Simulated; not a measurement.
**Sr chain started as a strip of triangles: one chain at several levels of theory**

How many channels does the Sr chain started as a strip of triangles carry, and how sure is the answer?

Calculated with an electronic-structure code; DFT PBE, plane waves, PAW; relaxation of a chain's period, in the first sound run; inputs show where later runs differ.

Most raw output is cut from this account.

### 1. Set-up

The cell holds 2 atoms: 2 Sr. Cell: a = 13.500 Å, b = 12.000 Å, c = 3.816 Å, α = 90.0°, β = 90.0°, γ = 90.0°. Vacuum lies along a and b. The structure's axis is c.

### 2. Relaxation of atoms and period, level PBE, cutoff 420 eV

Band widths follow the bond lengths, so the chain is relaxed first. The atoms and the third cell vector are free; the box across stays fixed as vacuum. Moments are seeded so that a magnetic state can form if it lies lower. A Fermi-Dirac smearing is set since the result may be a metal. The pressure printed is a third of the stress's trace over the whole box, vacuum included; only the stress along the axis is relaxed.

The input, input.yaml:

```yaml
crystal:
  lattice:
    - [13.5, 0.0, 0.0]
    - [0.0, 12.0, 0.0]
    - [0.0, 0.0, 3.81615]
  atoms:
    - { symbol: Sr, position: [0.379244444, 0.5, 0.0], spin: 0.5 }
    - { symbol: Sr, position: [0.620755556, 0.5, 0.5], spin: 0.5 }
magnetization:
  spin_polarized: true
kpoints:
  mp_grid: { grid: [1, 1, 21] }
scf:
  occupations: { method: fermi_dirac, width: 0.05 }
hamiltonian:
  xc: pbe
relax:
  cell: { fix: [a, b, alpha, beta, gamma] }
  max_steps: 60
```

Launch:

```bash
> dft run input.yaml --threads 4 --pin off --max-ram 16384MiB --backend cpu --events-out ev --progress --plain --runs-dir out
```

The job ended after 31 s (4 threads of Arm Neoverse V2, shared host; peak memory 0.88 GiB).

Relaxation path:

| step | energy less that of the first step (eV) | largest force component (eV/Å) | pressure (GPa) | volume (Å³) |
| --- | --- | --- | --- | --- |
| 1 | 0.0000 | 0.4466 | 0.41 | 618.22 |
| 2 | -0.1011 | 0.2021 | 0.27 | 631.48 |
| 3 | -0.1941 | 0.0291 | 0.10 | 661.83 |
| 4 | -0.2172 | 0.0002 | 0.01 | 692.74 |
| 5* | -0.2175 | 0.0001 | 0.01 | 692.74 |

Relaxation steps marked * repeat the geometry before them on a plane-wave basis chosen anew for their cell, so energy and pressure can jump there.

Forces are held to the 8 operations that the run works with; a distortion that breaks them can't arise in this run.

| cell as run | before | after | change |
| --- | --- | --- | --- |
| c (Å) | 3.816 | 4.276 | +12.1 % |

The atoms that moved most (Å, along periodic axes as changes of fractional coordinates times the final cell, across vacuum about the mean position):

| atom | dx | dy | dz | length |
| --- | --- | --- | --- | --- |
| Sr1 | -0.136 | 0.000 | 0.000 | 0.136 |
| Sr2 | 0.136 | 0.000 | 0.000 | 0.136 |

The relaxed structure:

```xyz
2
Lattice="13.5000 0.0000 0.0000 0.0000 12.0000 0.0000 0.0000 0.0000 4.2762" Properties=species:S:1:pos:R:3
Sr    4.9835    6.0000    0.0000
Sr    8.5165    6.0000    2.1381
```

Numbers from this step:

| Quantity | Value |
| --- | --- |
| energy at zero smearing | -7086.3886 eV |
| total moment | 0.1891 μB |
| absolute moment | 0.2270 μB |
| cell length along the wire | 4.276 Å |

The cell's length comes to 4.276 Å with an absolute moment of 0.23 μB a cell. That is +12 % against the start, more than a small adjustment.

### 3. Bands of the perfect wire, level PBE, k-mesh 1×1×19

This step: DFT PBE, plane waves, PAW; channels and complex bands of a perfect chain.

At the relaxed period the Bloch states of the perfect chain are found at each energy: those that move forward count the open channels, and those that decay describe how a disturbance dies away inside the wire itself. An energy step of 0.035 eV is under the 0.039 eV that the program asks for its thermal average at 300 K.

The input, input.yaml:

```yaml
crystal:
  lattice:
    - [13.5, 0.0, 0.0]
    - [0.0, 12.0, 0.0]
    - [0.0, 0.0, 4.2761966511]
  atoms:
    - { symbol: Sr, position: [0.369148913, 0.5, 0.0], spin: 0.07 }
    - { symbol: Sr, position: [0.630851087, 0.5, 0.5], spin: 0.07 }
magnetization:
  spin_polarized: true
kpoints:
  mp_grid: { grid: [1, 1, 19] }
  band_path: { path: ["Γ", Z], npoints: 60 }
scf:
  occupations: { method: fermi_dirac, width: 0.05 }
hamiltonian:
  xc: pbe
output:
  transmission:
    e_range: [-2, 2]
    de: 0.035
    kmesh: [1, 1]
    reduced_basis: true
    leads: [[0, 0]]
  dos: { projected: true, e_range: [-6, 4] }
  write_potential: true
  write_density: true
  volumetric_format: npy
  elf: true
```

Run time: 4.9 min. Hardware: 4 threads; peak memory 1.6 GiB; 17 min of CPU time.

This step gave:

```yaml
energy_at_zero_smearing: -7086.3880 eV
total_moment: 0.1993 μB
absolute_moment: 0.2372 μB
channels_at_the_energy_nearest_the_fermi_level_spin_up: 3
channels_at_the_energy_nearest_the_fermi_level_spin_down: 2
conductance_of_the_lead_as_this_run_defines_it: 1.660 G₀
band_gap: 0 eV
```

Table of open channels of the lead by energy, zero at the Fermi level:

| energy (eV) | spin up | spin down |
| --- | --- | --- |
| -2.00 | 1 | 1 |
| -1.90 | 1 | 1 |
| -1.79 | 1 | 1 |
| -1.69 | 1 | 1 |
| -1.58 | 1 | 1 |
| -1.48 | 1 | 1 |
| -1.37 | 1 | 1 |
| -1.23 | 2 | 2 |
| -1.12 | 2 | 2 |
| -1.02 | 2 | 2 |
| -0.92 | 2 | 2 |
| -0.81 | 2 | 2 |
| -0.70 | 2 | 2 |
| -0.60 | 2 | 2 |
| -0.49 | 2 | 2 |
| -0.39 | 2 | 2 |
| -0.28 | 2 | 2 |
| -0.18 | 2 | 2 |
| -0.07 | 2 | 2 |
| -0.01 | 3 | 2 |
| 0.07 | 1 | 0 |
| 0.17 | 1 | 0 |
| 0.28 | 1 | 1 |
| 0.38 | 3 | 1 |
| 0.48 | 3 | 3 |
| 0.59 | 4 | 4 |
| 0.69 | 2 | 2 |
| 0.80 | 2 | 1 |
| 0.91 | 2 | 2 |
| 1.01 | 2 | 3 |
| 1.11 | 2 | 2 |
| 1.22 | 2 | 2 |
| 1.36 | 4 | 4 |
| 1.47 | 4 | 4 |
| 1.57 | 4 | 3 |
| 1.68 | 2 | 2 |
| 1.78 | 2 | 2 |
| 1.89 | 2 | 2 |
| 1.99 | 2 | 2 |

Spin up; the slowest values at each energy, most degenerate partners merged, listed up to 1.5 1/Å. The Im kz of the slowest decaying states by energy, zero at the Fermi level:

| energy (eV) | decay 1 (Å⁻¹) | decay 2 (Å⁻¹) | decay 3 (Å⁻¹) | decay 4 (Å⁻¹) |
| --- | --- | --- | --- | --- |
| -2.000 | 0.348 | 0.797 | 0.826 | 0.866 |
| -1.790 | 0.296 | 0.767 | 0.798 | 0.827 |
| -1.615 | 0.243 | 0.741 | 0.775 | 0.793 |
| -1.405 | 0.152 | 0.709 | 0.744 | 0.749 |
| -1.195 | 0.676 | 0.700 | 0.712 | 0.755 |
| -0.985 | 0.641 | 0.646 | 0.678 | 0.719 |
| -0.810 | 0.596 | 0.611 | 0.647 | 0.688 |
| -0.600 | 0.524 | 0.571 | 0.606 | 0.648 |
| -0.390 | 0.434 | 0.529 | 0.561 | 0.599 |
| -0.215 | 0.327 | 0.490 | 0.520 | 0.551 |
| -0.005 | 0.436 | 0.464 | 0.486 | 0.517 |
| 0.205 | 0.0510 | 0.367 | 0.398 | 0.406 |
| 0.415 | 0.224 | 0.311 | 0.317 | 0.388 |
| 0.590 | 0.203 | 0.227 | 0.300 | 0.381 |
| 0.800 | 0.0967 | 0.175 | 0.269 | 0.308 |
| 1.010 | 0.101 | 0.132 | 0.237 | 0.323 |
| 1.185 | 0.0641 | 0.246 | 0.249 | 0.314 |
| 1.395 | 0.238 | 0.278 | 0.283 | 0.333 |
| 1.605 | 0.0726 | 0.0790 | 0.245 | 0.278 |
| 1.815 | 0.107 | 0.181 | 0.245 | 0.258 |

Spin down; the slowest values at each energy, most degenerate partners merged, listed up to 1.5 1/Å. The Im kz of the slowest decaying states by energy, zero at the Fermi level:

| energy (eV) | decay 1 (Å⁻¹) | decay 2 (Å⁻¹) | decay 3 (Å⁻¹) | decay 4 (Å⁻¹) |
| --- | --- | --- | --- | --- |
| -2.0000 | 0.349 | 0.806 | 0.825 | 0.869 |
| -1.7550 | 0.288 | 0.771 | 0.793 | 0.840 |
| -1.5100 | 0.205 | 0.734 | 0.759 | 0.808 |
| -1.2650 | 0.696 | 0.722 | 0.768 | 0.773 |
| -0.9850 | 0.649 | 0.676 | 0.711 | 0.720 |
| -0.7400 | 0.605 | 0.632 | 0.649 | 0.675 |
| -0.4950 | 0.558 | 0.576 | 0.582 | 0.627 |
| -0.2500 | 0.484 | 0.504 | 0.525 | 0.575 |
| -0.0050 | 0.348 | 0.440 | 0.458 | 0.513 |
| 0.2400 | 0.0586 | 0.353 | 0.376 | 0.431 |
| 0.4850 | 0.132 | 0.254 | 0.332 | 0.354 |
| 0.7650 | 0.0981 | 0.131 | 0.165 | 0.281 |
| 1.0100 | 0.0860 | 0.108 | 0.237 | 0.308 |
| 1.2550 | 0.0491 | 0.251 | 0.255 | 0.290 |
| 1.5000 | 0.216 | 0.228 | 0.271 | 0.281 |
| 1.7450 | 0.105 | 0.151 | 0.249 | 0.272 |

The electronic bands at the labelled points (eV, zero at the Fermi level):

| point | up 9 | up 10 | up 11 | up 12 | down 9 | down 10 | down 11 | down 12 |
| --- | --- | --- | --- | --- | --- | --- | --- | --- |
| Γ | -2.51 | -1.27 | -0.02 | 0.49 | -2.43 | -1.27 | 0.20 | 0.51 |
| halfway | -1.86 | -0.58 | 0.17 | 0.57 | -1.78 | -0.58 | 0.36 | 0.58 |
| Z | -0.44 | -0.44 | 0.53 | 0.53 | -0.34 | -0.34 | 0.63 | 0.63 |

Electrostatic potential energy in the ca plane at fractional y = 0.500, with atoms of Sr within 0.2 Å of it. With pseudopotentials it is smooth inside the atoms' cores, unlike the true potential.

Ten even steps from '0' (-94 eV) to '9' (1 eV), each cell a mean:
```
99999999999999
99999999999999
99999999999999
99999999999999
99999999999999
99999999999999
99999988899999
99998643478999
99987100037999
99997411268999
99999887889999
99999999999999
99999999999999
56899999999876
00489999998720
00489999998730
67899999999876
99999999999999
99999999999999
99999999999999
99999999999999
99999999999999
99999999999999
99999999999999
```
Columns run along c (4.3 Å; values clipped at the 3rd and 97th percentile), rows up along a (13.5 Å). Atoms in or near the plane, at fractional coordinates: Sr at (0.00, 0.37), Sr at (0.50, 0.63).

Valence density in the ca plane at fractional y = 0.500, with atoms of Sr within 0.2 Å of it. It is the smooth field of the valence electrons, not physical close to the nuclei.

Ten steps, logarithmic in the rise over the least value, from '_' (0.0 e/Å³) to '@' (2.5 e/Å³), each cell a mean:
```
____________________________
____________________________
____________________________
____________________________
____________________________
............................
......::::====++==--::::....
::::::==**%%@@@@%%##++--::::
::::--++##@@@@@@@@@@##==::::
::::--==##@@@@@@@@%%**--::::
::::::--==++**##**++--::::::
::::::::::::------::::::::::
==----::::::::::::::::------
%%%%**==--::::::::::--++##%%
@@@@@@**==::::::::--++##@@@@
@@@@@@**==::::::::--++##@@@@
%%##**==::::::::::::--++##%%
----::::..............::::--
............______..........
____________________________
____________________________
____________________________
____________________________
____________________________
```
Columns run along c (4.3 Å), rows up along a (13.5 Å). Atoms in or near the plane, at fractional coordinates: Sr at (0.00, 0.37), Sr at (0.50, 0.63).

ELF in the ca plane at fractional y = 0.500, with atoms of Sr within 0.2 Å of it. It is the smooth field of the valence electrons, not physical close to the nuclei.

Ten even steps from '_' (0.00) to '@' (0.86), each cell a mean:
```
____________________________
____________________________
........::::::::::::::......
==========++++++++==========
######**++++======++****####
@@@@##++::........::--++%%@@
@@%%==....::====--::..::**@@
%%++..::**@@@@@@@@%%==..--##
##==..==@@@@==..**@@##::::++
##==..::##@@%%##%%@@++..::**
%%##==::::==****++--..::++##
++++**++--::::::::--==++**++
::....::==**######**==::....
%%%%**::..==##%%**::..--##%%
--##@@##::::++##==..--%%@@**
==##@@##::::**%%==..--%%@@**
@@%%**--..--%%@@**::..==##%%
::......--##@@@@%%++::....::
::::--==**%%%%@@%%##**==::::
++++++****************++++++
======------::::--------====
..........__________........
____________________________
____________________________
```
Columns run along c (4.3 Å), rows up along a (13.5 Å). Atoms in or near the plane, at fractional coordinates: Sr at (0.00, 0.37), Sr at (0.50, 0.63).

By hand: the program gives 7.9382 × 10^13 S/m² over the cell's cross-section of 162.00 Å² = 1.620 × 10^-18 m², so one cell conducts 1.286 × 10^-4 S. Divided by G0 = 2e²/h = 7.748 × 10^-5 S this is 1.66 G0, a resistance of 7.78 kΩ.

At the computed energy nearest the Fermi level there are 3 spin-up and 2 spin-down channels, and the thermal average gives 1.66 G₀.

### 4. Relaxation of atoms and period

This step: DFT LDA, plane waves, PAW; relaxation of a chain's period.

The relaxation is repeated under another functional. LDA has no gradient terms and tends to overbind, so it marks the short end of the likely bond lengths.

input.yaml, the sections that differ from step 3:

```yaml
crystal:
  lattice:
    - [13.5, 0.0, 0.0]
    - [0.0, 12.0, 0.0]
    - [0.0, 0.0, 3.81615]
  atoms:
    - { symbol: Sr, position: [0.379244444, 0.5, 0.0], spin: 0.5 }
    - { symbol: Sr, position: [0.620755556, 0.5, 0.5], spin: 0.5 }
kpoints:
  mp_grid: { grid: [1, 1, 21] }
hamiltonian:
  xc: lda
relax:
  cell: { fix: [a, b, alpha, beta, gamma] }
  max_steps: 60
# magnetization, scf: as in step 3
# output: removed
```

Wall time 27 s (4 threads); peak memory 0.78 GiB.

The steps of the relaxation:

| step | energy less that of the first step (eV) | largest force component (eV/Å) | pressure (GPa) | volume (Å³) |
| --- | --- | --- | --- | --- |
| 1 | 0.0000 | 0.2989 | 0.28 | 618.22 |
| 2 | -0.0474 | 0.1392 | 0.19 | 627.35 |
| 3 | -0.1038 | 0.0007 | 0.05 | 656.61 |
| 4 | -0.1077 | 0.0282 | 0.00 | 681.67 |
| 5 | -0.1099 | 0.0093 | 0.00 | 674.62 |
| 6* | -0.1100 | 0.0093 | 0.00 | 674.62 |

Relaxation steps marked * repeat the geometry before them on a plane-wave basis chosen anew for their cell, so energy and pressure can jump there.

Forces are held to the 8 operations that the run works with; a distortion that breaks them can't arise in this run.

| cell as run | before | after | change |
| --- | --- | --- | --- |
| c (Å) | 3.816 | 4.164 | +9.1 % |

The atoms that moved most (Å, along periodic axes as changes of fractional coordinates times the final cell, across vacuum about the mean position):

| atom | dx | dy | dz | length |
| --- | --- | --- | --- | --- |
| Sr1 | -0.090 | 0.000 | 0.000 | 0.090 |
| Sr2 | 0.090 | 0.000 | 0.000 | 0.090 |

The relaxed structure:

```xyz
2
Lattice="13.5000 0.0000 0.0000 0.0000 12.0000 0.0000 0.0000 0.0000 4.1643" Properties=species:S:1:pos:R:3
Sr    5.0296    6.0000    0.0000
Sr    8.4704    6.0000    2.0821
```

The cell's length comes to 4.164 Å, -2.6 % against the first run, with no moment.

### 5. Bands of the perfect wire, level LDA, k-mesh 1×1×20

This step: DFT LDA, plane waves, PAW; channels and complex bands of a perfect chain.

The channels are counted again under LDA, at the period that it gave.

The input, input.yaml:

```yaml
crystal:
  lattice:
    - [13.5, 0.0, 0.0]
    - [0.0, 12.0, 0.0]
    - [0.0, 0.0, 4.1642997751]
  atoms:
    - { symbol: Sr, position: [0.372562567, 0.5, 0.0] }
    - { symbol: Sr, position: [0.627437433, 0.5, 0.5] }
kpoints:
  mp_grid: { grid: [1, 1, 20] }
  band_path: { path: ["Γ", Z], npoints: 60 }
scf:
  occupations: { method: fermi_dirac, width: 0.05 }
hamiltonian:
  xc: lda
output:
  transmission:
    e_range: [-2, 2]
    de: 0.035
    kmesh: [1, 1]
    reduced_basis: true
    leads: [[0, 0]]
  dos: { projected: true, e_range: [-6, 4] }
```

Wall time 5.7 min (4 threads); peak memory 1.4 GiB.

The open channels of the lead, one spin by energy, zero at the Fermi level:

| energy (eV) | open channels of the lead, one spin |
| --- | --- |
| -2.000 | 1 |
| -1.790 | 1 |
| -1.615 | 1 |
| -1.405 | 1 |
| -1.195 | 2 |
| -0.985 | 2 |
| -0.810 | 2 |
| -0.600 | 2 |
| -0.390 | 2 |
| -0.215 | 2 |
| -0.005 | 0 |
| 0.205 | 1 |
| 0.415 | 3 |
| 0.590 | 4 |
| 0.800 | 2 |
| 1.010 | 2 |
| 1.185 | 2 |
| 1.395 | 4 |
| 1.605 | 2 |
| 1.815 | 2 |

At the computed energy nearest the Fermi level there are 0 channels a spin, and the thermal average gives 1.02 G₀; the gap is 0.06 eV.

### 6. Relaxation of atoms and period

This step: DFT PBEsol, plane waves, PAW; relaxation of a chain's period.

The relaxation is repeated under another functional. PBEsol weakens PBE's gradient terms and usually lands between LDA and PBE.

The input, input.yaml:

```yaml
crystal:
  lattice:
    - [13.5, 0.0, 0.0]
    - [0.0, 12.0, 0.0]
    - [0.0, 0.0, 3.81615]
  atoms:
    - { symbol: Sr, position: [0.379244444, 0.5, 0.0], spin: 0.5 }
    - { symbol: Sr, position: [0.620755556, 0.5, 0.5], spin: 0.5 }
magnetization:
  spin_polarized: true
kpoints:
  mp_grid: { grid: [1, 1, 21] }
scf:
  occupations: { method: fermi_dirac, width: 0.05 }
hamiltonian:
  xc: pbesol
relax:
  cell: { fix: [a, b, alpha, beta, gamma] }
  max_steps: 60
```

It took 32 s on 4 threads; peak memory 0.87 GiB; 2.1 min of CPU time.

The steps of the relaxation:

| step | energy less that of the first step (eV) | largest force component (eV/Å) | pressure (GPa) | volume (Å³) |
| --- | --- | --- | --- | --- |
| 1 | 0.0000 | 0.3632 | 0.34 | 618.22 |
| 2 | -0.0699 | 0.1665 | 0.23 | 629.41 |
| 3 | -0.1423 | 0.0186 | 0.07 | 659.70 |
| 4 | -0.1508 | 0.0099 | -0.01 | 690.61 |
| 5 | -0.1529 | 0.0077 | 0.00 | 682.32 |
| 6* | -0.1531 | 0.0077 | 0.00 | 682.32 |

Relaxation steps marked * repeat the geometry before them on a plane-wave basis chosen anew for their cell, so energy and pressure can jump there.

The run keeps the 8 symmetry operations that it works with, so distortions that break them were not tested.

| cell as run | before | after | change |
| --- | --- | --- | --- |
| c (Å) | 3.816 | 4.212 | +10.4 % |

The atoms that moved most (Å, along periodic axes as changes of fractional coordinates times the final cell, across vacuum about the mean position):

| atom | dx | dy | dz | length |
| --- | --- | --- | --- | --- |
| Sr1 | -0.111 | 0.000 | 0.000 | 0.111 |
| Sr2 | 0.111 | 0.000 | 0.000 | 0.111 |

Final coordinates:

```xyz
2
Lattice="13.5000 0.0000 0.0000 0.0000 12.0000 0.0000 0.0000 0.0000 4.2119" Properties=species:S:1:pos:R:3
Sr    5.0092    6.0000    0.0000
Sr    8.4908    6.0000    2.1059
```

The cell's length comes to 4.212 Å, -1.5 % against the first run, with an absolute moment of 0.30 μB a cell.

### 7. The perfect wire, level PBEsol, k-mesh 1×1×19

This step: DFT PBEsol, plane waves, PAW; channels and complex bands of a perfect chain.

The channels are counted again under PBEsol, at the period that it gave.

The input, input.yaml:

```yaml
crystal:
  lattice:
    - [13.5, 0.0, 0.0]
    - [0.0, 12.0, 0.0]
    - [0.0, 0.0, 4.2118626531]
  atoms:
    - { symbol: Sr, position: [0.371048386, 0.5, 0.0], spin: 0.1 }
    - { symbol: Sr, position: [0.628951614, 0.5, 0.5], spin: 0.1 }
magnetization:
  spin_polarized: true
kpoints:
  mp_grid: { grid: [1, 1, 19] }
  band_path: { path: ["Γ", Z], npoints: 60 }
scf:
  occupations: { method: fermi_dirac, width: 0.05 }
hamiltonian:
  xc: pbesol
output:
  transmission:
    e_range: [-2, 2]
    de: 0.035
    kmesh: [1, 1]
    reduced_basis: true
    leads: [[0, 0]]
  dos: { projected: true, e_range: [-6, 4] }
```

The job ended after 4.9 min (4 threads; peak memory 1.6 GiB; 17 min of CPU time).

At the computed energy nearest the Fermi level there are 3 spin-up and 2 spin-down channels, and the thermal average gives 1.94 G₀.

### 8. The series together

Times are for 4 threads of Arm Neoverse V2, shared host. The series side by side:

| no. | level | conductance of the lead as this run defines it (G₀) | absolute moment (μB) | time | memory (GiB) |
| --- | --- | --- | --- | --- | --- |
| 1 | PBE | 1.660 | 0.2372 | 4.9 min | 1.6 |
| 2 | LDA | 1.022 | 0 | 5.7 min | 1.4 |
| 3 | PBEsol | 1.943 | 0.3041 | 4.9 min | 1.6 |

(Continued in part 2 of 2.)

[Logs are printed without paths, hosts, clocks, repeated set-up lines and the standing remarks that a program may print on its own settings, such as how far it seeks lower states.]

[Hosts, paths, dates, database ids (printed as entryN), source tags and the programs' standing remarks are cut or masked in the printed files.]
